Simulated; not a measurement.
# Settings and their price: random alloy of the zinc-blende GaP-GaAs line, x = 0.125 (64 atoms)

The cell holds 64 atoms: 32 Ga, 28 P and 4 As. Cell: a = 11.080 Å, b = 11.080 Å, c = 11.080 Å, α = 90.0°, β = 90.0°, γ = 90.0°. It derives from GaP (zinc-blende GaP-GaAs) and GaAs, repeated 2×2×2. Zinc-blende GaP-GaAs: 64 atoms, 4 of 32 P sites given to As at random, cell and internal coordinates interpolated linearly between the end members (Vegard's rule); not relaxed, displaced by a Gaussian of 0.02 Å. Lattice constants are starting values near those of PBE.

Geometry: as in the input.

Reference run: Kohn-Sham DFT, PBE, PAW (set soft_2), plane waves, cutoff 420 eV, Γ point, fermi-dirac smearing of 0.05 eV.

```
r.m.s. force component                           : 0.3086 eV/Å
pressure                                         : 0.2817 GPa
gap (highest filled to lowest empty level) : 1.327 eV
SCF cycles                                       : 8
time                                             : 23 s on 4 threads of Arm Neoverse V1, shared host
```

**Question.** The same geometry is run again with each of these changes. How far do the results move, and how long does each run take?
- functional BLYP
- support functions medium
- functional HSE06
- support functions low
- cutoff 250 eV
- rPW86 exchange with PBE correlation+rVV10

Each row is set against the plane-wave reference (Kohn-Sham DFT, PBE, PAW (set soft_2), plane waves; r.m.s. force component 0.309 eV/Å). Energies are set beside the reference only for runs with its functional, potentials and electron count. The program adds a Pulay correction for the finite basis to its stress, so pressure follows the cutoff otherwise than in a code without one. Times are for 4 threads of Arm Neoverse V1, shared host. The reference's time includes grids, which some other runs skip.

```
                                      run  Δ force, r.m.s. (meV/Å)  share of r.m.s. force (%)  Δ energy (meV/atom)  Δ pressure (GPa)  Δ gap (eV)  cycles     time  host memory (GiB)
                                reference                        -                          -                    -                 -           -       8     23 s                1.7
                          functional BLYP                     5.36                       1.74                    -              3.47      -0.136       9     24 s                1.7
                 support functions medium                    0.239                     0.0775                -1.16            0.0071      7.0e-4      15  3.2 min                2.7
                         functional HSE06                     13.8                       4.47                    -             -1.89       0.932      22  6.2 min                4.0
                    support functions low                    0.278                     0.0902                -1.16             0.008      7.0e-4      12  2.6 min                2.7
                            cutoff 250 eV                     22.0                       7.14                  748             0.810      0.0329       9     12 s                1.0
rPW86 exchange with PBE correlation+rVV10                     10.5                       3.40                    -             0.703      -0.175       9     34 s                2.3
```

Among the changes of functional, dispersion, potentials or spin set against this reference, functional HSE06 moves the forces most, by 14 meV/Å r.m.s. (4.5 %). Among numerical settings the force difference runs from 0.24 meV/Å (support functions medium) to 22 meV/Å (cutoff 250 eV). At 64 atoms the fastest of the runs at a preset level, support functions low, takes roughly 6.7 times the time of plane waves (whose run also made extra analyses, so the like-for-like ratio is larger), in 12 SCF cycles against 8. Differences between support functions and plane waves include what basis error the plane-wave run still has. The gap changes by +0.93 eV with HSE06. 

[Logs are printed without paths, hosts, clocks, repeated set-up lines and the standing remarks that a program may print on its own settings, such as how far it seeks lower states.]

[Hosts, paths, dates, database ids (printed as entryN), source tags and the programs' standing remarks are cut or masked in the printed files.]
